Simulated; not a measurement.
## The 1T-NiS2 bilayer (AA) between two gates

The cell holds 6 atoms: 4 S and 2 Ni. Its edges and angles: a = 3.341 Å, b = 3.341 Å, c = 43.937 Å, α = 90.0°, β = 90.0°, γ = 120.0°. Regions: layer 1: 1T-NiS2, 3 atoms (2 S and 1 Ni); layer 2: 1T-NiS2, 3 atoms (2 S and 1 Ni). Vacuum lies along c.

```yaml
method: plane-wave DFT, PBE-D3(BJ), built-in PAW (and 1 further level or step)
program: unnamed code
settings_of_one_run: cutoff 420 eV, 24×24×1 k-mesh, smearing width 0.02585 eV, 2 layers, stack 1T-NiS2 bilayer (AA), gates two, opposite, displacement field 0, PAW set soft 2, distance from the layer to a gate 4 Å
cost: 9 runs, 7 min in all on 4 threads of Arm Neoverse V2, shared host (the runs of this entry)
notes: This run has no spin polarisation, although Ni can carry a moment. The main runs have no spin polarisation; a magnetic state could lie lower and would change these results.
gap_with_uncharged_gates: none
electrostatic_distance_between_the_gates: 6.13 Å
geometric_distance_between_the_gates: 14.8 Å
gap_at_5p43_v_nm: none
```

The stack has no gap, with or without a field of 5.4 V/nm. The layers screen the field: the voltage is that of a vacuum gap 8.7 Å narrower than the real distance.

[Logs are printed without paths, hosts, clocks, repeated set-up lines and the standing remarks that a program may print on its own settings, such as how far it seeks lower states.]

[Hosts, paths, dates, database ids (printed as entryN), source tags and the programs' standing remarks are cut or masked in the printed files.]

[Maps of the electrostatic potential energy from the program leave out the sawtooth potential of an applied field or a dipole correction, so their vacuum need not be flat; planar profiles and work functions include it.]
